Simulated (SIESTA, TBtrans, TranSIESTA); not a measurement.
## Green-function transport: 5 atomic layers of CdS(001), S-terminated, between Ag(100) leads

A study of how the conductance of 5 atomic layers of CdS(001), S-terminated, between Ag(100) leads changes with the level of theory. The current runs along the third cell vector; the first and last atoms are layers of the leads.

Calculated with SIESTA 5.4.2, TranSIESTA 5.4.2 and TBtrans 5.4.2; PBE, numerical atomic orbitals (DZP), PseudoDojo norm-conserving files converted to PSML; other levels are named step by step, in the first sound run; inputs show where later runs differ.

Report form: the programs' logs are mostly left out.

### Step 1. The structure

The cell holds 31 atoms: 26 Ag, 3 S and 2 Cd. Its edges and angles: a = 4.150 Å, b = 4.150 Å, c = 33.970 Å, α = 90.0°, β = 90.0°, γ = 90.0°. Regions: left electrode layer, 8 atoms (8 Ag); scattering region, 15 atoms (10 Ag, 3 S and 2 Cd); right electrode layer, 8 atoms (8 Ag). The structure's axis is c.

Structure file:

```xyz
31
Lattice="4.1500 0.0000 0.0000 0.0000 4.1500 0.0000 0.0000 0.0000 33.9704" Properties=species:S:1:pos:R:3 pbc="T T T"
Ag    0.0000    0.0000    1.0375
Ag    2.0750    2.0750    1.0375
Ag    2.0750    0.0000    3.1125
Ag    0.0000    2.0750    3.1125
Ag    0.0000    0.0000    5.1875
Ag    2.0750    2.0750    5.1875
Ag    2.0750    0.0000    7.2625
Ag    0.0000    2.0750    7.2625
Ag    0.0000    0.0000    9.3375
Ag    2.0750    2.0750    9.3375
Ag    2.0750    0.0000   11.4125
Ag    0.0000    2.0750   11.4125
S     0.0000    0.0000   12.9457
Cd    2.0750    0.0000   14.4467
S     2.0750    2.0750   15.9477
Cd    0.0000    2.0750   17.4487
S     0.0000    0.0000   18.9496
Ag    2.0750    0.0000   20.4829
Ag    0.0000    2.0750   20.4829
Ag    0.0000    0.0000   22.5579
Ag    2.0750    2.0750   22.5579
Ag    2.0750    0.0000   24.6329
Ag    0.0000    2.0750   24.6329
Ag    0.0000    0.0000   26.7079
Ag    2.0750    2.0750   26.7079
Ag    2.0750    0.0000   28.7829
Ag    0.0000    2.0750   28.7829
Ag    0.0000    0.0000   30.8579
Ag    2.0750    2.0750   30.8579
Ag    2.0750    0.0000   32.9329
Ag    0.0000    2.0750   32.9329
```

### Step 2. One principal layer of the lead

First the electrode alone: a periodic run of one principal layer, saved for the self-energies. Its Fermi level is the reference for all that follows.

Contents of ELEC.fdf:

```
SystemLabel ELEC
NumberOfAtoms 8
NumberOfSpecies 3
%block ChemicalSpeciesLabel
  1 47 Ag
  2 16 S
  3 48 Cd
%endblock ChemicalSpeciesLabel
LatticeConstant 1.0 Ang
%block LatticeVectors
  4.150000 0.000000 0.000000
  0.000000 4.150000 0.000000
  0.000000 0.000000 8.300000
%endblock LatticeVectors
AtomicCoordinatesFormat Ang
%block AtomicCoordinatesAndAtomicSpecies
  0.000000 0.000000 1.037500 1
  2.075000 2.075000 1.037500 1
  2.075000 0.000000 3.112500 1
  0.000000 2.075000 3.112500 1
  0.000000 0.000000 5.187500 1
  2.075000 2.075000 5.187500 1
  2.075000 0.000000 7.262500 1
  0.000000 2.075000 7.262500 1
%endblock AtomicCoordinatesAndAtomicSpecies
XC.Functional GGA
XC.Authors PBE
PAO.BasisSize DZP
PAO.EnergyShift 0.01 Ry
PAO.SplitNorm 0.15
Mesh.Cutoff 300 Ry
ElectronicTemperature 300 K
Spin non-polarized
MaxSCFIterations 200
SCF.MustConverge true
SCF.DM.Tolerance 0.0001
SCF.H.Tolerance 0.001 eV
SCF.Mixer.Method Pulay
SCF.Mixer.Weight 0.05
SCF.Mixer.History 10
WriteMullikenPop 1
%block kgrid.MonkhorstPack
  6 0 0 0.0
  0 6 0 0.0
  0 0 12 0.0
%endblock kgrid.MonkhorstPack
Diag.ParallelOverK true
TS.HS.Save true
TS.DE.Save true
```

Started as:

```console
OMP_NUM_THREADS=1 mpirun -n 4 siesta ELEC.fdf > dzp.lead.out
```

Elapsed: 26 s, on 4 MPI ranks of Arm Neoverse V1, shared host; peak memory 0.82 GiB.

Numbers from this step:

| Property | Result |
| --- | --- |
| free energy | -33737.1020 eV |
| Fermi energy | -2.106 eV |
| orbitals | 152 |
| largest coupling past the next principal layer | 0 eV |

SIESTA lists orbital radii in bohr. The longest on the lead's atoms, 6.90 bohr, is 3.65 Å, so two such orbitals overlap up to 7.30 Å; the nearest atoms of layers two apart are 10.58 Å apart. The projectors of the pseudopotentials let the Hamiltonian reach a little farther than the overlap.

The open system couples each principal layer to its neighbours alone. The stored Hamiltonian has no element past the next layer.

### Step 3. The junction at zero bias, case PBE, DZP

This step: PBE, numerical atomic orbitals (DZP), PseudoDojo norm-conserving files converted to PSML; open system by non-equilibrium Green functions (TranSIESTA 5.4.2).

Now the junction itself. A periodic cycle gives a start, then the density is found from Green functions with open boundaries, summed on a complex contour that starts below the deepest valence shell.

Contents of DEV.fdf:

```
SystemLabel DEV
NumberOfAtoms 31
NumberOfSpecies 3
%block ChemicalSpeciesLabel
  1 47 Ag
  2 16 S
  3 48 Cd
%endblock ChemicalSpeciesLabel
LatticeConstant 1.0 Ang
%block LatticeVectors
  4.150000 0.000000 0.000000
  0.000000 4.150000 0.000000
  0.000000 0.000000 33.970360
%endblock LatticeVectors
AtomicCoordinatesFormat Ang
%block AtomicCoordinatesAndAtomicSpecies
  0.000000 0.000000 1.037500 1
  2.075000 2.075000 1.037500 1
  2.075000 0.000000 3.112500 1
  0.000000 2.075000 3.112500 1
  0.000000 0.000000 5.187500 1
  2.075000 2.075000 5.187500 1
  2.075000 0.000000 7.262500 1
  0.000000 2.075000 7.262500 1
  0.000000 0.000000 9.337500 1
  2.075000 2.075000 9.337500 1
  2.075000 0.000000 11.412500 1
  0.000000 2.075000 11.412500 1
  0.000000 0.000000 12.945724 2
  2.075000 0.000000 14.446702 3
  2.075000 2.075000 15.947680 2
  0.000000 2.075000 17.448658 3
  0.000000 0.000000 18.949636 2
  2.075000 0.000000 20.482860 1
  0.000000 2.075000 20.482860 1
  0.000000 0.000000 22.557860 1
  2.075000 2.075000 22.557860 1
  2.075000 0.000000 24.632860 1
  0.000000 2.075000 24.632860 1
  0.000000 0.000000 26.707860 1
  2.075000 2.075000 26.707860 1
  2.075000 0.000000 28.782860 1
  0.000000 2.075000 28.782860 1
  0.000000 0.000000 30.857860 1
  2.075000 2.075000 30.857860 1
  2.075000 0.000000 32.932860 1
  0.000000 2.075000 32.932860 1
%endblock AtomicCoordinatesAndAtomicSpecies
XC.Functional GGA
XC.Authors PBE
PAO.BasisSize DZP
PAO.EnergyShift 0.01 Ry
PAO.SplitNorm 0.15
Mesh.Cutoff 300 Ry
ElectronicTemperature 300 K
Spin non-polarized
MaxSCFIterations 200
SCF.MustConverge true
SCF.DM.Tolerance 0.002
SCF.H.Tolerance 0.03 eV
TS.SCF.DM.Tolerance 0.0001
TS.SCF.H.Tolerance 2.205e-04 Ry
SCF.Mixer.Method Pulay
SCF.Mixer.Weight 0.05
SCF.Mixer.History 10
WriteMullikenPop 1
%block kgrid.MonkhorstPack
  6 0 0 0.0
  0 6 0 0.0
  0 0 2 0.0
%endblock kgrid.MonkhorstPack
%block TS.Elecs
  Left
  Right
%endblock TS.Elecs
%block TS.Elec.Left
  HS ELEC.TSHS
  DM-init bulk
  chemical-potential Left
  semi-inf-direction -A3
  electrode-position 1
  bulk true
  Eta 0.0001 eV
  Out-of-core true
  tbt.Out-of-core false
%endblock TS.Elec.Left
%block TS.Elec.Right
  HS ELEC.TSHS
  DM-init bulk
  chemical-potential Right
  semi-inf-direction +A3
  electrode-position end -1
  bulk true
  Eta 0.0001 eV
  Out-of-core true
  tbt.Out-of-core false
%endblock TS.Elec.Right
%block TS.ChemPots
  Left
  Right
%endblock TS.ChemPots
%block TS.ChemPot.Left
  mu V/2
  contour.eq
    begin
      C-Left
      T-Left
    end
%endblock TS.ChemPot.Left
%block TS.Contour.C-Left
  part circle
  from -130.0 eV + V/2 to -10 kT + V/2
  points 40
  method g-legendre
%endblock TS.Contour.C-Left
%block TS.Contour.T-Left
  part tail
  from prev to inf
  points 10
  method g-fermi
%endblock TS.Contour.T-Left
%block TS.ChemPot.Right
  mu -V/2
  contour.eq
    begin
      C-Right
      T-Right
    end
%endblock TS.ChemPot.Right
%block TS.Contour.C-Right
  part circle
  from -130.0 eV - V/2 to -10 kT - V/2
  points 40
  method g-legendre
%endblock TS.Contour.C-Right
%block TS.Contour.T-Right
  part tail
  from prev to inf
  points 10
  method g-fermi
%endblock TS.Contour.T-Right
TS.Elecs.Neglect.Principal true
TS.Contours.Eq.Pole 2.5 eV
%block TS.Contours.nEq
  neq
%endblock TS.Contours.nEq
%block TS.Contour.nEq.neq
  part line
  from -|V|/2 - 5 kT to |V|/2 + 5 kT
  delta 0.02 eV
  method mid-rule
%endblock TS.Contour.nEq.neq
Diag.ParallelOverK true
SaveElectrostaticPotential true
DM.UseSaveDM true
SolutionMethod transiesta
TS.Voltage 0 eV
TS.SCF.dQ.Converge false
TS.Contours.nEq.Eta 0.005 eV
```

Started as:

```console
OMP_NUM_THREADS=1 mpirun -n 4 siesta DEV.fdf > dzp.scf0.out
```

Elapsed: 6.8 min, on 4 MPI ranks; peak memory 1.3 GiB.

Numbers from this step:

```yaml
orbitals: 571
excess_charge_of_the_open_region: 0.00378 e
```

The open region is not held to a fixed charge; it ends 0.0038 electron over neutrality, which is small.

### Step 4. Transmission at zero bias, case PBE, DZP

This step: PBE, numerical atomic orbitals (DZP), PseudoDojo norm-conserving files converted to PSML; open system by non-equilibrium Green functions (TBtrans 5.4.2).

T(E) comes from the Green function of the saved Hamiltonian with both leads attached, energy by energy.

Contents of TBT.fdf:

```
TS.Voltage 0 eV
%block TBT.k
  12 0 0 0.0
  0 12 0 0.0
  0 0 1 0.0
%endblock TBT.k
%block TBT.Contour.line
  from -1.02 eV to 1.02 eV
  delta 0.04 eV
  method mid-rule
%endblock TBT.Contour.line
TBT.T.Bulk true
TBT.DOS.Gf true
TBT.T.Eig 0
TBT.Elecs.Eta 0.0001 eV
%include DEV.fdf
```

Started as:

```console
OMP_NUM_THREADS=1 mpirun -n 4 tbtrans TBT.fdf > dzp.tbt0.out
```

Wall time 6.3 min (4 MPI ranks); peak memory 0.22 GiB.

This step gave:

* transmission at the Fermi level: 0.05281
* open channels of the lead: 1.840
* conductance: 0.05295 G₀
* conductance per area: 2.38e13 S/m²
* thermopower: -4.390 μV/K

One spin. Transmission against energy, zero at the Fermi level:

| energy (eV) | transmission |
| --- | --- |
| -1.000 | 0.0664 |
| -0.960 | 0.0633 |
| -0.880 | 0.0582 |
| -0.840 | 0.0562 |
| -0.800 | 0.0547 |
| -0.720 | 0.0522 |
| -0.680 | 0.0511 |
| -0.640 | 0.0502 |
| -0.560 | 0.0488 |
| -0.520 | 0.0483 |
| -0.440 | 0.0478 |
| -0.400 | 0.0477 |
| -0.360 | 0.0477 |
| -0.280 | 0.0477 |
| -0.240 | 0.0480 |
| -0.200 | 0.0485 |
| -0.120 | 0.0498 |
| -0.080 | 0.0506 |
| -0.040 | 0.0517 |
| 0.000 | 0.0528 |
| 0.040 | 0.0541 |
| 0.080 | 0.0557 |
| 0.120 | 0.0574 |
| 0.200 | 0.0632 |
| 0.240 | 0.0664 |
| 0.280 | 0.0709 |
| 0.360 | 0.0923 |
| 0.400 | 0.108 |
| 0.440 | 0.0877 |
| 0.520 | 0.0989 |
| 0.560 | 0.105 |
| 0.640 | 0.119 |
| 0.680 | 0.126 |
| 0.720 | 0.135 |
| 0.800 | 0.153 |
| 0.840 | 0.163 |
| 0.880 | 0.174 |
| 0.960 | 0.196 |
| 1.000 | 0.207 |

At the mean Fermi level; k in fractions of b1, b2. Transmission by k, the first 40 of 74 rows:

| k1 | k2 | weight | t |
| --- | --- | --- | --- |
| -0.4167 | 0 | 0.01389 | 0.1037 |
| -0.3333 | 0 | 0.01389 | 0.1315 |
| -0.25 | 0 | 0.01389 | 0.1683 |
| -0.1667 | 0 | 0.01389 | 0.08894 |
| -0.08333 | 0 | 0.01389 | 0.3651 |
| 0 | 0 | 0.006944 | 0.5641 |
| 0.5 | 0 | 0.006944 | 0.09795 |
| -0.4167 | 0.08333 | 0.01389 | 0.05953 |
| -0.3333 | 0.08333 | 0.01389 | 0.06906 |
| -0.25 | 0.08333 | 0.01389 | 0.0764 |
| -0.1667 | 0.08333 | 0.01389 | 0.0342 |
| -0.08333 | 0.08333 | 0.01389 | 0.2049 |
| 0 | 0.08333 | 0.01389 | 0.3652 |
| 0.08333 | 0.08333 | 0.01389 | 0.2049 |
| 0.1667 | 0.08333 | 0.01389 | 0.0342 |
| 0.25 | 0.08333 | 0.01389 | 0.0764 |
| 0.3333 | 0.08333 | 0.01389 | 0.06906 |
| 0.4167 | 0.08333 | 0.01389 | 0.05953 |
| 0.5 | 0.08333 | 0.01389 | 0.05865 |
| -0.4167 | 0.1667 | 0.01389 | 0.01245 |
| -0.3333 | 0.1667 | 0.01389 | 0.01257 |
| -0.25 | 0.1667 | 0.01389 | 0.008717 |
| -0.1667 | 0.1667 | 0.01389 | 0.002205 |
| -0.08333 | 0.1667 | 0.01389 | 0.03425 |
| 0 | 0.1667 | 0.01389 | 0.08911 |
| 0.08333 | 0.1667 | 0.01389 | 0.03425 |
| 0.1667 | 0.1667 | 0.01389 | 0.002205 |
| 0.25 | 0.1667 | 0.01389 | 0.008717 |
| 0.3333 | 0.1667 | 0.01389 | 0.01257 |
| 0.4167 | 0.1667 | 0.01389 | 0.01245 |
| 0.5 | 0.1667 | 0.01389 | 0.01383 |
| -0.4167 | 0.25 | 0.01389 | 1.11e-4 |
| -0.3333 | 0.25 | 0.01389 | 5.61e-4 |
| -0.25 | 0.25 | 0.01389 | 7.61e-6 |
| -0.1667 | 0.25 | 0.01389 | 0.00872 |
| -0.08333 | 0.25 | 0.01389 | 0.07631 |
| 0 | 0.25 | 0.01389 | 0.1682 |
| 0.08333 | 0.25 | 0.01389 | 0.07631 |
| 0.1667 | 0.25 | 0.01389 | 0.00872 |
| 0.25 | 0.25 | 0.01389 | 7.61e-6 |

Mulliken DOS an atom, one spin over height of the atomic layer and energy from the Fermi level.

Ten even steps from '_' (0.027 states/eV) to '@' (0.162 states/eV), each cell a mean:
```
++**----..----++****
++++----..----++****
**++--::__::--++****
**++::::__::::++####
**++::..__..::++####
**++::..__..::++####
##**::..__..::**%%##
%%**::..__..::**@@@@
**++::______::++####
++++::______::++****
**++--______--++##**
**++--______--++####
**++--______--++####
**++--______--==##**
##++--______--++%%**
##++--______--++%%%%
##++==______==++%%##
**====______====**++
++====______====**++
++====______====**++
++==++__..__++==**==
++==**__..__**==**++
```
Columns: height of the atomic layer (Å) from 9.34 to 24.6 (not evenly spaced); rows upwards: energy from the Fermi level (eV) from -1 to 1.

One spin. Open channels of the lead against energy, zero at the Fermi level:

energy (eV), open channels of the lead and a bar from the least value:
```
   -1.000       1.53 
   -0.920       1.56 ##
   -0.880       1.56 ##
   -0.800       1.67 #########
   -0.720       1.67 #########
   -0.640       1.67 #########
   -0.600       1.67 #########
   -0.520       1.70 ###########
   -0.440       1.76 ###############
   -0.360       1.81 ###################
   -0.320       1.81 ###################
   -0.240       1.78 #################
   -0.160       1.84 #####################
   -0.120       1.84 #####################
   -0.040       1.84 #####################
    0.000       1.84 #####################
    0.040       1.84 #####################
    0.120       1.78 #################
    0.160       1.78 #################
    0.240       1.87 #######################
    0.320       1.92 ##########################
    0.360       1.98 ##############################
    0.440       1.87 #######################
    0.520       1.92 ##########################
    0.600       1.92 ##########################
    0.640       1.92 ##########################
    0.720       1.92 ##########################
    0.800       1.98 ##############################
    0.880       1.98 ##############################
    0.920       1.92 ##########################
    1.000       1.92 ##########################
```

One spin; device region. The density of states, device by energy, zero at the Fermi level; read off at these points:

| energy (eV) | density of states, device (states/eV) |
| --- | --- |
| -1.000 | 1.34 |
| -0.920 | 1.28 |
| -0.800 | 1.25 |
| -0.720 | 1.25 |
| -0.600 | 1.22 |
| -0.560 | 1.49 |
| -0.520 | 1.39 |
| -0.440 | 1.55 |
| -0.320 | 1.40 |
| -0.240 | 1.33 |
| -0.160 | 1.38 |
| -0.040 | 1.36 |
| 0.000 | 1.35 |
| 0.040 | 1.33 |
| 0.160 | 1.29 |
| 0.240 | 1.35 |
| 0.320 | 1.66 |
| 0.360 | 1.67 |
| 0.440 | 1.31 |
| 0.520 | 1.43 |
| 0.600 | 1.44 |
| 0.720 | 1.42 |
| 0.800 | 1.42 |
| 0.920 | 1.42 |
| 1.000 | 1.46 |

The conductance is 0.0529 G0. The thermopower is negative, since T(E) rises through the Fermi level. By hand: With G0 = 2e²/h = 77.48 µS, G = 0.0529 × 77.48 µS = 4.10 µS, a resistance of 244 kΩ a cell. Mott's formula S = −(π²k²T/3e) d ln T/dE has the factor 7.33 µV/K × eV at 300 K; T(−0.05 eV) = 0.05140 and T(+0.05 eV) = 0.05452 give a slope of 0.590 per eV and S ≈ -4.32 µV/K, against -4.39 from the full integral. Per area that is a resistance of 0.0420 Ω µm².

### Step 5. The junction at zero bias, case basis TZP

This step: PBE, numerical atomic orbitals (TZP), PseudoDojo norm-conserving files converted to PSML; open system by non-equilibrium Green functions (TranSIESTA 5.4.2).

Changed here: basis TZP. A smaller basis is cheaper as a rule and a larger one more complete; the conductance shows what that is worth. The electrode was run again at this level first.

DEV.fdf: that of step 3 with these lines changed.

```diff
@@ -50,3 +50,3 @@
 XC.Authors PBE
-PAO.BasisSize DZP
+PAO.BasisSize TZP
 PAO.EnergyShift 0.01 Ry
```

Started as:

```console
OMP_NUM_THREADS=1 mpirun -n 4 siesta DEV.fdf > tzp.scf0.out
```

Run time: 14 min. Hardware: 4 MPI ranks; peak memory 1.6 GiB.

The open region is not held to a fixed charge; it ends 0.0034 electron over neutrality, which is small.

### Step 6. T(E) at 0 V, case basis TZP

This step: PBE, numerical atomic orbitals (TZP), PseudoDojo norm-conserving files converted to PSML; open system by non-equilibrium Green functions (TBtrans 5.4.2).

TBT.fdf is that of step 4.

Started as:

```console
OMP_NUM_THREADS=1 mpirun -n 4 tbtrans TBT.fdf > tzp.tbt0.out
```

Elapsed: 14 min, on 4 MPI ranks; peak memory 0.26 GiB.

One spin. Table of transmission by energy, zero at the Fermi level:

| energy (eV) | transmission |
| --- | --- |
| -1.000 | 0.0680 |
| -0.920 | 0.0622 |
| -0.880 | 0.0598 |
| -0.800 | 0.0564 |
| -0.720 | 0.0539 |
| -0.640 | 0.0520 |
| -0.600 | 0.0513 |
| -0.520 | 0.0503 |
| -0.440 | 0.0499 |
| -0.360 | 0.0501 |
| -0.320 | 0.0503 |
| -0.240 | 0.0508 |
| -0.160 | 0.0523 |
| -0.120 | 0.0532 |
| -0.040 | 0.0555 |
| 0.000 | 0.0569 |
| 0.040 | 0.0585 |
| 0.120 | 0.0625 |
| 0.160 | 0.0654 |
| 0.240 | 0.0730 |
| 0.320 | 0.0862 |
| 0.360 | 0.0981 |
| 0.400 | 0.119 |
| 0.440 | 0.0981 |
| 0.520 | 0.111 |
| 0.600 | 0.126 |
| 0.640 | 0.134 |
| 0.720 | 0.151 |
| 0.800 | 0.172 |
| 0.880 | 0.194 |
| 0.920 | 0.205 |
| 1.000 | 0.228 |

The conductance is 0.0571 G0, 7.8 % over that of the case PBE, DZP. The thermopower is negative, since T(E) rises through the Fermi level. By hand: Mott's formula S = −(π²k²T/3e) d ln T/dE has the factor 7.33 µV/K × eV at 300 K; T(−0.05 eV) = 0.05518 and T(+0.05 eV) = 0.05900 give a slope of 0.669 per eV and S ≈ -4.90 µV/K, against -4.99 from the full integral. Per area that is a resistance of 0.0389 Ω µm².

### Step 7. The junction at zero bias, case energy shift 0.02 Ry

This step: PBE, numerical atomic orbitals (DZP), PseudoDojo norm-conserving files converted to PSML; open system by non-equilibrium Green functions (TranSIESTA 5.4.2).

Changed here: energy shift 0.02 Ry. The energy shift sets how far the orbitals reach: a smaller one gives longer tails, which matter for tunnelling. The electrode was run again at this level first.

DEV.fdf: that of step 5 with these lines changed.

```diff
@@ -50,4 +50,4 @@
 XC.Authors PBE
-PAO.BasisSize TZP
-PAO.EnergyShift 0.01 Ry
+PAO.BasisSize DZP
+PAO.EnergyShift 0.02 Ry
 PAO.SplitNorm 0.15
```

Started as:

```console
OMP_NUM_THREADS=1 mpirun -n 4 siesta DEV.fdf > short.scf0.out
```

The job ended after 6.3 min (4 MPI ranks; peak memory 1.2 GiB).

The open region is not held to a fixed charge; it ends 0.0024 electron over neutrality, which is small.

### Step 8. Transmission at zero bias, case energy shift 0.02 Ry

This step: PBE, numerical atomic orbitals (DZP), PseudoDojo norm-conserving files converted to PSML; open system by non-equilibrium Green functions (TBtrans 5.4.2).

TBT.fdf is that of step 6.

Started as:

```console
OMP_NUM_THREADS=1 mpirun -n 4 tbtrans TBT.fdf > short.tbt0.out
```

It took 6.3 min on 4 MPI ranks; peak memory 0.21 GiB.

One spin. Table of transmission by energy, zero at the Fermi level:

energy (eV), transmission and a bar from the least value:
```
   -1.000      0.063 ###
   -0.920      0.057 ##
   -0.880      0.055 ##
   -0.800      0.051 #
   -0.720      0.049 #
   -0.640      0.047 
   -0.600      0.046 
   -0.520      0.045 
   -0.440      0.045 
   -0.360      0.045 
   -0.320      0.045 
   -0.240      0.045 
   -0.160      0.047 
   -0.120      0.048 #
   -0.040      0.050 #
    0.000      0.051 #
    0.040      0.053 #
    0.120      0.056 ##
    0.160      0.060 ###
    0.240      0.067 ####
    0.320      0.079 ######
    0.360      0.091 ########
    0.440      0.091 ########
    0.520      0.104 ##########
    0.600      0.118 ############
    0.640      0.126 ##############
    0.720      0.144 #################
    0.800      0.165 ####################
    0.880      0.187 ########################
    0.920      0.199 ##########################
    1.000      0.222 ##############################
```

The conductance is 0.0513 G0, 3.1 % under that of the case PBE, DZP. The thermopower is negative, since T(E) rises through the Fermi level. By hand: Mott's formula S = −(π²k²T/3e) d ln T/dE has the factor 7.33 µV/K × eV at 300 K; T(−0.05 eV) = 0.04952 and T(+0.05 eV) = 0.05311 give a slope of 0.698 per eV and S ≈ -5.12 µV/K, against -5.26 from the full integral. Per area that is a resistance of 0.0433 Ω µm².

### Step 9. The junction at zero bias, case basis SZP

This step: PBE, numerical atomic orbitals (SZP), PseudoDojo norm-conserving files converted to PSML; open system by non-equilibrium Green functions (TranSIESTA 5.4.2).

Changed here: basis SZP. A smaller basis is cheaper as a rule and a larger one more complete; the conductance shows what that is worth. The electrode was run again at this level first.

DEV.fdf: that of step 7 with these lines changed.

```diff
@@ -50,4 +50,4 @@
 XC.Authors PBE
-PAO.BasisSize DZP
-PAO.EnergyShift 0.02 Ry
+PAO.BasisSize SZP
+PAO.EnergyShift 0.01 Ry
 PAO.SplitNorm 0.15
```

Started as:

```console
OMP_NUM_THREADS=1 mpirun -n 4 siesta DEV.fdf > szp.scf0.out
```

The job ended after 2.4 min (4 MPI ranks; peak memory 1.1 GiB).

The open region is not held to a fixed charge; it ends 0.0021 electron over neutrality, which is small. The largest force on an atom between the electrode layers and over 3 Å from them is 1.1 eV/Å, so this geometry lies well off its minimum at this level.

[end of part 1 of 2]

[Logs are printed without paths, hosts, clocks, repeated set-up lines and the standing remarks that a program may print on its own settings, such as how far it seeks lower states.]

[Hosts, paths, dates, database ids (printed as entryN), source tags and the programs' standing remarks are cut or masked in the printed files.]
